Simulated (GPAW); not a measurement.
# Near-edge structure at the V K edge of V (Im-3m)

Aim: the near-edge shape at the V K edge of V (Im-3m), and what the core hole does to it.

Calculated with GPAW 26.7.0; X-ray absorption from dipole matrix elements to empty bands, plane-wave PAW PBE.

Report form: the programs' logs are mostly left out.

### Step 1. Set-up

The structure is cubic, space group Im-3m (No. 229). The conventional cell has a = 3.029 Å, b = 3.029 Å, c = 3.029 Å, α = 90.00°, β = 90.00°, γ = 90.00°. V has 8 V at 2.62 Å nearest.

### Step 2. The field without a hole

A plain self-consistent run shows whether there is a gap and which moments survive; both decide the set-up of the core-hole run.

scf.py

```python
import numpy as np
from ase import Atoms
from ase.parallel import parprint, paropen
from gpaw import GPAW, PW, FermiDirac, Mixer, MixerDif, setup_paths
from gpaw.test import gen
setup_paths.insert(0, '.')
gen('V', name='nch1s', xcname='PBE', corehole=(1, 0, 0), write_xml=True)
from gpaw.mpi import world
world.barrier()

atoms = Atoms('V',
    cell=[[-1.51435, 1.51435, 1.51435],
     [1.51435, -1.51435, 1.51435],
     [1.51435, 1.51435, -1.51435]],
    scaled_positions=[[0, 0, 0]],
    magmoms=[2.0],
    pbc=True)
atoms.calc = calc = GPAW(legacy_gpaw=True, mode=PW(430, force_complex_dtype=True), xc='PBE', setups={0: 'nch1s'},
    kpts={'size': (11, 11, 11), 'gamma': True}, occupations=FermiDirac(0.05),
    charge=0, mixer=MixerDif(0.05, 8, 50), maxiter=150,
    convergence={'density': 0.0001, 'eigenstates': 1e-6}, txt='scf.txt')
energy = atoms.get_potential_energy() + calc.get_reference_energy()
ef = calc.get_fermi_level()
out = dict(energy=energy, fermi=ef, forces=atoms.get_forces().tolist(), magmoms=atoms.get_magnetic_moments().tolist())
parprint(f'all-electron energy {energy:.4f} eV, Fermi level {ef:.4f} eV')
ev = np.array([[calc.get_eigenvalues(k, s) for k in range(len(calc.get_ibz_k_points()))] for s in range(calc.get_number_of_spins())])
out['homo'], out['lumo'], out['counts'] = ev[ev < ef].max(), ev[ev > ef].min(), sorted(set((ev < ef).sum((0, 2)).tolist()))
out['filled'] = (ev[:, 0] < ef).sum(1).tolist()
import json
with paropen('out.json', 'w') as f:
    json.dump(out, f)
```

The run is started by

```sh
$ OMP_NUM_THREADS=1 mpirun -n 4 gpaw python scf.py
```

The job ended after 6 s (4 MPI ranks of Arm Neoverse V2, shared host; peak memory 0.2 GiB).

The mesh shows no gap, so the system is treated as a metal and the core electron is put at the Fermi level (neutral cell).

### Step 3. Spectrum without a core hole, V atom 1

This cheap baseline ignores the attraction of the hole: it shows the absorber's empty states as they are in the ground state. The data set with a hole of occupation 0 only carries the core orbital.

The absorber has 8 V at 2.62 Å and 6 V at 3.03 Å (cube and octahedron, as in bcc, site symmetry m-3m).

xas.py

```python
import numpy as np
from ase import Atoms
from ase.parallel import parprint, paropen
from gpaw import GPAW, PW, FermiDirac, Mixer, MixerDif, setup_paths
from gpaw.test import gen
setup_paths.insert(0, '.')
gen('V', name='nch1s', xcname='PBE', corehole=(1, 0, 0), write_xml=True)
from gpaw.mpi import world
world.barrier()

atoms = Atoms('V',
    cell=[[-1.51435, 1.51435, 1.51435],
     [1.51435, -1.51435, 1.51435],
     [1.51435, 1.51435, -1.51435]],
    scaled_positions=[[0, 0, 0]],
    magmoms=[2.0],
    pbc=True)
atoms.calc = calc = GPAW(legacy_gpaw=True, mode=PW(430, force_complex_dtype=True), xc='PBE', setups={0: 'nch1s'},
    kpts={'size': (16, 16, 16), 'gamma': True}, occupations=FermiDirac(0.1),
    charge=0, mixer=MixerDif(0.05, 8, 50), maxiter=150,
    convergence={'density': 0.0001, 'eigenstates': 1e-6}, txt='scf.txt')
energy = atoms.get_potential_energy() + calc.get_reference_energy()
ef = calc.get_fermi_level()
out = dict(energy=energy, fermi=ef, forces=atoms.get_forces().tolist(), magmoms=atoms.get_magnetic_moments().tolist())
parprint(f'all-electron energy {energy:.4f} eV, Fermi level {ef:.4f} eV')
ev = np.array([[calc.get_eigenvalues(k, s) for k in range(len(calc.get_ibz_k_points()))] for s in range(calc.get_number_of_spins())])
out['homo'], out['lumo'], out['counts'] = ev[ev < ef].max(), ev[ev > ef].min(), sorted(set((ev < ef).sum((0, 2)).tolist()))
out['filled'] = (ev[:, 0] < ef).sum(1).tolist()

from ase.units import Ha
from gpaw.xas import dipole_matrix_elements
nb = int(calc.get_number_of_electrons() / 2) + 17
top = nb
nscf = calc.fixed_density(kpts={'size': (8, 8, 8), 'gamma': True},
    convergence={'eigenstates': 1.0}, txt='nscf.txt')
nscf.diagonalize_full_hamiltonian(nbands=nb)
cell = atoms.cell.array
ops = [cell.T @ U.T @ np.linalg.inv(cell.T) for U in nscf.wfs.kd.symmetry.op_scc]
E = np.arange(-25, 34, 0.1)
fwhm = np.interp(E, [4, 25], [1.01, 3.5])
Y, X, zero, highest = 0, 0, 1e9, 1e9
for spin in range(nscf.get_number_of_spins()):
    wfs = nscf.wfs
    A = dipole_matrix_elements(wfs.setups[0])
    eps = np.zeros((wfs.kd.nibzkpts, nb))
    d = np.zeros((3, A.shape[1], wfs.kd.nibzkpts, nb), complex)
    for kpt in wfs.kpt_u:
        if kpt.s == spin and 0 in kpt.P_ani:
            eps[kpt.k] = kpt.eps_n * Ha
            d[:, :, kpt.k] = (kpt.weight * wfs.nspins / 2) ** 0.5 * np.inner(A, kpt.P_ani[0])
    world.sum(eps)
    world.sum(d)
    T = np.einsum('amkn,bmkn->abkn', d, d.conj()).real
    T = sum(np.einsum('ai,ijkn,bj->abkn', R, T, R) for R in ops) / len(ops)
    empty = eps > ef
    zero, highest = min(zero, eps[empty].min()), min(highest, eps[:, top - 1].min())
    lines = [(eps, T, empty)] if spin == 0 else lines + [(eps, T, empty)]
for eps, T, empty in lines:
    f = np.einsum('aakn->akn', T).reshape(3, -1)
    x = eps.ravel() - zero
    w = np.interp(x, E, fwhm) / 2.35482
    g = np.exp(-0.5 * ((E[:, None] - x) / w) ** 2) / (w * (2 * np.pi) ** 0.5)
    Y = Y + (f * empty.ravel()) @ g.T
    X = X + (f * ~empty.ravel()) @ g.T
out.update(E=E.round(2).tolist(), xas=Y.tolist(), xes=X.tolist(), zero=zero, valid=highest - zero, nk=len(eps), nb=nb)
for i in range(0, len(E), 10):
    parprint(f'{E[i]:7.2f}', *(f'{v:10.3e}' for v in Y[:, i]))
import json
with paropen('out.json', 'w') as f:
    json.dump(out, f)
```

The run is started by

```sh
$ OMP_NUM_THREADS=1 mpirun -n 4 gpaw python xas.py
```

Elapsed: 9 s, on 4 MPI ranks; peak memory 0.21 GiB.

The V K spectrum, V atom 1, no core hole (energy from the lowest empty level; intensity scaled to a mean of 1 over the first 20 eV):

```csv
E (eV),intensity
-2.0,0.00
-1.5,0.00
-1.0,0.02
-0.5,0.23
0.0,0.88
0.5,1.05
1.0,0.55
1.5,0.40
2.0,0.34
2.5,0.36
3.0,0.48
3.5,0.44
4.0,0.41
4.5,0.69
5.0,0.79
5.5,0.70
6.0,0.67
6.5,0.71
7.0,0.81
7.5,0.69
8.0,0.45
8.5,0.42
9.0,0.57
9.5,0.74
10.0,0.92
10.5,1.12
11.0,1.29
11.5,1.35
12.0,1.32
12.5,1.27
13.0,1.28
13.5,1.35
14.0,1.45
14.5,1.50
15.0,1.46
15.5,1.37
16.0,1.28
16.5,1.26
17.0,1.33
17.5,1.48
18.0,1.63
18.5,1.71
19.0,1.68
19.5,1.54
20.0,1.36
20.5,1.16
21.0,1.01
21.5,0.90
22.0,0.85
22.5,0.84
23.0,0.86
23.5,0.88
24.0,0.91
24.5,0.96
25.0,1.02
25.5,1.08
26.0,1.15
26.5,1.20
27.0,1.21
27.5,1.20
28.0,1.16
28.5,1.11
29.0,1.05
29.5,1.00
30.0,0.97
30.5,0.95
31.0,0.94
31.5,0.95
32.0,0.98
```

Main maxima below 30 eV (height): 0.3 eV (1.11), 7.0 eV (0.81), 11.5 eV (1.35), 14.5 eV (1.50), 18.6 eV (1.72) and 27.0 eV (1.21). A K edge sees empty p states, which here mix into the lowest empty bands, so that weight starts at the zero.

The same matrix elements for filled bands give the V K emission of V atom 1 (ground-state approximation; energy from the lowest empty level, largest value 1):

```csv
E (eV),emission
-24.00,0.00
-23.25,0.00
-22.50,0.00
-21.75,0.00
-21.00,0.00
-20.25,0.00
-19.50,0.00
-18.75,0.00
-18.00,0.00
-17.25,0.00
-16.50,0.00
-15.75,0.00
-15.00,0.00
-14.25,0.00
-13.50,0.00
-12.75,0.00
-12.00,0.00
-11.25,0.00
-10.50,0.00
-9.75,0.00
-9.00,0.00
-8.25,0.00
-7.50,0.00
-6.75,0.00
-6.00,0.02
-5.25,0.06
-4.50,0.13
-3.75,0.24
-3.00,0.44
-2.25,0.61
-1.50,0.64
-0.75,1.00
0.00,0.53
0.75,0.04
1.50,0.00
2.25,0.00
3.00,0.00
```

Emission maxima: -0.6 eV (1.00).

### Step 4. Supercell without a hole, the energy reference

The photon energy needs a difference of total energies, so the cell and mesh of the coming hole run are first run without a hole.

scf.py: that of step 2 with these lines changed.

```diff
@@ -10,11 +10,25 @@
 
-atoms = Atoms('V',
-    cell=[[-1.51435, 1.51435, 1.51435],
-     [1.51435, -1.51435, 1.51435],
-     [1.51435, 1.51435, -1.51435]],
-    scaled_positions=[[0, 0, 0]],
-    magmoms=[2.0],
+atoms = Atoms('V15',
+    cell=[[-1.51435, -4.54305, -4.54305],
+     [-4.54305, 1.51435, 4.54305],
+     [1.51435, 4.54305, -4.54305]],
+    scaled_positions=[[0, 0, 0],
+     [0.26666667, 0.4, 0.46666667],
+     [0.33333333, 0, 0.33333333],
+     [0.53333333, 0.8, 0.93333333],
+     [0.4, 0.6, 0.2],
+     [0.13333333, 0.2, 0.73333333],
+     [0.2, 0.8, 0.6],
+     [0.6, 0.4, 0.8],
+     [0.46666667, 0.2, 0.06666667],
+     [0.06666667, 0.6, 0.86666667],
+     [0.66666667, 0, 0.66666667],
+     [0.73333333, 0.6, 0.53333333],
+     [0.8, 0.2, 0.4],
+     [0.86666667, 0.8, 0.26666667],
+     [0.93333333, 0.4, 0.13333333]],
+    magmoms=[2.0, 2.0, 2.0, 2.0, 2.0, 2.0, 2.0, 2.0, 2.0, 2.0, 2.0, 2.0, 2.0, 2.0, 2.0],
     pbc=True)
 atoms.calc = calc = GPAW(legacy_gpaw=True, mode=PW(430, force_complex_dtype=True), xc='PBE', setups={0: 'nch1s'},
-    kpts={'size': (11, 11, 11), 'gamma': True}, occupations=FermiDirac(0.05),
+    kpts={'size': (4, 4, 4), 'gamma': True}, occupations=FermiDirac(0.1),
     charge=0, mixer=MixerDif(0.05, 8, 50), maxiter=150,
```

The run is started by

```sh
$ OMP_NUM_THREADS=1 mpirun -n 4 gpaw python scf.py
```

It took 4.2 min on 4 MPI ranks; peak memory 0.7 GiB; 17 min of CPU time.

Reference energy: -387434.952 eV with the cores included.

### Step 5. Spectrum with XCH, V atom 1

The holes are 6.6 Å apart. In GPAW the data set carries the hole's charge, so charge=0 means a charged cell and charge=-1 a neutral one. The excited electron is kept in the cell, where it fills the lowest empty states and screens the hole. After the field has converged, empty bands are computed with the density fixed and the dipole matrix elements are summed.

xas.py: that of step 3 with these lines changed.

```diff
@@ -6,3 +6,3 @@
 setup_paths.insert(0, '.')
-gen('V', name='nch1s', xcname='PBE', corehole=(1, 0, 0), write_xml=True)
+gen('V', name='fch1s', xcname='PBE', corehole=(1, 0, 1), write_xml=True)
 from gpaw.mpi import world
@@ -10,12 +10,26 @@
 
-atoms = Atoms('V',
-    cell=[[-1.51435, 1.51435, 1.51435],
-     [1.51435, -1.51435, 1.51435],
-     [1.51435, 1.51435, -1.51435]],
-    scaled_positions=[[0, 0, 0]],
-    magmoms=[2.0],
+atoms = Atoms('V15',
+    cell=[[-1.51435, -4.54305, -4.54305],
+     [-4.54305, 1.51435, 4.54305],
+     [1.51435, 4.54305, -4.54305]],
+    scaled_positions=[[0, 0, 0],
+     [0.26666667, 0.4, 0.46666667],
+     [0.33333333, 0, 0.33333333],
+     [0.53333333, 0.8, 0.93333333],
+     [0.4, 0.6, 0.2],
+     [0.13333333, 0.2, 0.73333333],
+     [0.2, 0.8, 0.6],
+     [0.6, 0.4, 0.8],
+     [0.46666667, 0.2, 0.06666667],
+     [0.06666667, 0.6, 0.86666667],
+     [0.66666667, 0, 0.66666667],
+     [0.73333333, 0.6, 0.53333333],
+     [0.8, 0.2, 0.4],
+     [0.86666667, 0.8, 0.26666667],
+     [0.93333333, 0.4, 0.13333333]],
+    magmoms=[2.0, 2.0, 2.0, 2.0, 2.0, 2.0, 2.0, 2.0, 2.0, 2.0, 2.0, 2.0, 2.0, 2.0, 2.0],
     pbc=True)
-atoms.calc = calc = GPAW(legacy_gpaw=True, mode=PW(430, force_complex_dtype=True), xc='PBE', setups={0: 'nch1s'},
-    kpts={'size': (16, 16, 16), 'gamma': True}, occupations=FermiDirac(0.1),
-    charge=0, mixer=MixerDif(0.05, 8, 50), maxiter=150,
+atoms.calc = calc = GPAW(legacy_gpaw=True, mode=PW(430, force_complex_dtype=True), xc='PBE', setups={0: 'fch1s'},
+    kpts={'size': (4, 4, 4), 'gamma': True}, occupations=FermiDirac(0.1),
+    charge=-1, mixer=MixerDif(0.05, 8, 50), maxiter=150,
     convergence={'density': 0.0001, 'eigenstates': 1e-6}, txt='scf.txt')
@@ -31,10 +45,9 @@
 from gpaw.xas import dipole_matrix_elements
-nb = int(calc.get_number_of_electrons() / 2) + 17
-top = nb
-nscf = calc.fixed_density(kpts={'size': (8, 8, 8), 'gamma': True},
-    convergence={'eigenstates': 1.0}, txt='nscf.txt')
-nscf.diagonalize_full_hamiltonian(nbands=nb)
+nb = int(calc.get_number_of_electrons() / 2) + 202
+top, nb = nb, nb + 8 + nb // 12
+nscf = calc.fixed_density(kpts={'size': (4, 4, 4), 'gamma': True}, nbands=nb,
+    convergence={'bands': top, 'eigenstates': 1e-5}, maxiter=60, txt='nscf.txt')
 cell = atoms.cell.array
 ops = [cell.T @ U.T @ np.linalg.inv(cell.T) for U in nscf.wfs.kd.symmetry.op_scc]
-E = np.arange(-25, 34, 0.1)
+E = np.arange(-6, 34, 0.1)
 fwhm = np.interp(E, [4, 25], [1.01, 3.5])
```

The run is started by

```sh
$ OMP_NUM_THREADS=1 mpirun -n 4 gpaw python xas.py
```

The job ended after 13 min (4 MPI ranks; peak memory 1.1 GiB).

The V K spectrum, V atom 1, excited-electron core hole (neutral cell) (energy from the lowest empty level; intensity scaled to a mean of 1 over the first 20 eV):

```csv
E (eV),intensity
-2.00,0.00
-1.25,0.00
-0.50,0.12
0.25,0.71
1.00,0.57
1.75,0.35
2.50,0.33
3.25,0.45
4.00,0.52
4.75,0.64
5.50,0.77
6.25,0.76
7.00,0.68
7.75,0.58
8.50,0.48
9.25,0.69
10.00,1.07
10.75,1.23
11.50,1.35
12.25,1.39
13.00,1.40
13.75,1.42
14.50,1.42
15.25,1.39
16.00,1.35
16.75,1.38
17.50,1.50
18.25,1.60
19.00,1.56
19.75,1.38
20.50,1.14
21.25,0.93
22.00,0.82
22.75,0.80
23.50,0.85
24.25,0.93
25.00,1.02
25.75,1.11
26.50,1.17
27.25,1.19
28.00,1.14
28.75,1.06
29.50,0.97
30.25,0.90
31.00,0.89
31.75,0.94
```

Main maxima below 30 eV (height): 0.5 eV (0.80), 5.7 eV (0.78), 14.2 eV (1.43), 18.5 eV (1.60) and 27.1 eV (1.19). A K edge sees empty p states. The weak features of the first eV are p character mixed into the empty d bands; the main 4p edge lies above them.

The total-energy difference is 5459.57 eV.

### Step 6. Reference energy of the supercell

The cell and mesh change for the next run, so it gets a reference energy of its own.

scf.py

```python
import numpy as np
from ase import Atoms
from ase.parallel import parprint, paropen
from gpaw import GPAW, PW, FermiDirac, Mixer, MixerDif, setup_paths
from gpaw.test import gen
setup_paths.insert(0, '.')
gen('V', name='nch1s', xcname='PBE', corehole=(1, 0, 0), write_xml=True)
from gpaw.mpi import world
world.barrier()

atoms = Atoms('V5',
    cell=[[3.0287, -3.0287, 0],
     [0, 3.0287, -3.0287],
     [4.54305, 1.51435, 1.51435]],
    scaled_positions=[[0, 0, 0],
     [0.2, 0.6, 0.2],
     [0.4, 0.2, 0.4],
     [0.6, 0.8, 0.6],
     [0.8, 0.4, 0.8]],
    magmoms=[2.0, 2.0, 2.0, 2.0, 2.0],
    pbc=True)
atoms.calc = calc = GPAW(legacy_gpaw=True, mode=PW(430, force_complex_dtype=True), xc='PBE', setups={0: 'nch1s'},
    kpts={'size': (5, 5, 5), 'gamma': True}, occupations=FermiDirac(0.1),
    charge=0, mixer=MixerDif(0.05, 8, 50), maxiter=150,
    convergence={'density': 0.0001, 'eigenstates': 1e-6}, txt='scf.txt')
energy = atoms.get_potential_energy() + calc.get_reference_energy()
ef = calc.get_fermi_level()
out = dict(energy=energy, fermi=ef, forces=atoms.get_forces().tolist(), magmoms=atoms.get_magnetic_moments().tolist())
parprint(f'all-electron energy {energy:.4f} eV, Fermi level {ef:.4f} eV')
ev = np.array([[calc.get_eigenvalues(k, s) for k in range(len(calc.get_ibz_k_points()))] for s in range(calc.get_number_of_spins())])
out['homo'], out['lumo'], out['counts'] = ev[ev < ef].max(), ev[ev > ef].min(), sorted(set((ev < ef).sum((0, 2)).tolist()))
out['filled'] = (ev[:, 0] < ef).sum(1).tolist()
import json
with paropen('out.json', 'w') as f:
    json.dump(out, f)
```

The run is started by

```sh
$ OMP_NUM_THREADS=1 mpirun -n 4 gpaw python scf.py
```

It took 30 s on 4 MPI ranks; peak memory 0.37 GiB; 2 min of CPU time.

### Step 7. Spectrum with XCH, V atom 1

A smaller cell brings the holes closer; here they are 4.3 Å apart.

Changed against the first core-hole run: supercell atoms from 15 to 5; the field's mesh follows (4×4×4 to 5×5×5).

xas.py: that of step 5 with these lines changed.

```diff
@@ -10,25 +10,15 @@
 
-atoms = Atoms('V15',
-    cell=[[-1.51435, -4.54305, -4.54305],
-     [-4.54305, 1.51435, 4.54305],
-     [1.51435, 4.54305, -4.54305]],
+atoms = Atoms('V5',
+    cell=[[3.0287, -3.0287, 0],
+     [0, 3.0287, -3.0287],
+     [4.54305, 1.51435, 1.51435]],
     scaled_positions=[[0, 0, 0],
-     [0.26666667, 0.4, 0.46666667],
-     [0.33333333, 0, 0.33333333],
-     [0.53333333, 0.8, 0.93333333],
-     [0.4, 0.6, 0.2],
-     [0.13333333, 0.2, 0.73333333],
-     [0.2, 0.8, 0.6],
-     [0.6, 0.4, 0.8],
-     [0.46666667, 0.2, 0.06666667],
-     [0.06666667, 0.6, 0.86666667],
-     [0.66666667, 0, 0.66666667],
-     [0.73333333, 0.6, 0.53333333],
-     [0.8, 0.2, 0.4],
-     [0.86666667, 0.8, 0.26666667],
-     [0.93333333, 0.4, 0.13333333]],
-    magmoms=[2.0, 2.0, 2.0, 2.0, 2.0, 2.0, 2.0, 2.0, 2.0, 2.0, 2.0, 2.0, 2.0, 2.0, 2.0],
+     [0.2, 0.6, 0.2],
+     [0.4, 0.2, 0.4],
+     [0.6, 0.8, 0.6],
+     [0.8, 0.4, 0.8]],
+    magmoms=[2.0, 2.0, 2.0, 2.0, 2.0],
     pbc=True)
 atoms.calc = calc = GPAW(legacy_gpaw=True, mode=PW(430, force_complex_dtype=True), xc='PBE', setups={0: 'fch1s'},
-    kpts={'size': (4, 4, 4), 'gamma': True}, occupations=FermiDirac(0.1),
+    kpts={'size': (5, 5, 5), 'gamma': True}, occupations=FermiDirac(0.1),
     charge=-1, mixer=MixerDif(0.05, 8, 50), maxiter=150,
@@ -45,5 +35,5 @@
 from gpaw.xas import dipole_matrix_elements
-nb = int(calc.get_number_of_electrons() / 2) + 202
+nb = int(calc.get_number_of_electrons() / 2) + 70
 top, nb = nb, nb + 8 + nb // 12
-nscf = calc.fixed_density(kpts={'size': (4, 4, 4), 'gamma': True}, nbands=nb,
+nscf = calc.fixed_density(kpts={'size': (5, 5, 5), 'gamma': True}, nbands=nb,
     convergence={'bands': top, 'eigenstates': 1e-5}, maxiter=60, txt='nscf.txt')
```

The run is started by

```sh
$ OMP_NUM_THREADS=1 mpirun -n 4 gpaw python xas.py
```

Elapsed: 62 s, on 4 MPI ranks; peak memory 0.47 GiB.

These settings depart from the first run's and aren't meant as converged.

The scaled spectrum changes by 6 % r.m.s. The highest intensity below 24 eV goes from 18.5 eV (1.60) to 18.6 eV (1.61).

```csv
E (eV),first run,this run
-2.0,0.00,0.00
-0.5,0.12,0.13
1.0,0.57,0.57
2.5,0.33,0.35
4.0,0.52,0.61
5.5,0.77,0.70
7.0,0.68,0.63
8.5,0.48,0.54
10.0,1.07,1.00
11.5,1.35,1.45
13.0,1.40,1.33
14.5,1.42,1.41
16.0,1.35,1.39
17.5,1.50,1.49
19.0,1.56,1.58
20.5,1.14,1.16
22.0,0.82,0.80
23.5,0.85,0.86
25.0,1.02,1.04
26.5,1.17,1.16
28.0,1.14,1.12
29.5,0.97,0.98
31.0,0.89,0.90
```

(Part 1 of 2 ends here.)

[Logs are printed without paths, hosts, clocks, repeated set-up lines and the standing remarks that a program may print on its own settings, such as how far it seeks lower states.]

[Hosts, paths, dates, database ids (printed as entryN), source tags and the programs' standing remarks are cut or masked in the printed files.]

[Lists of maxima count a maximum above −3 eV only where it reaches 4 % of the highest in the window and stands out from its surroundings by 2 % of it (1.5 % where it reaches 55 %); shoulders and weaker maxima are passed over, and of the rest the first, up to two pre-edge ones and the few strongest are named.]
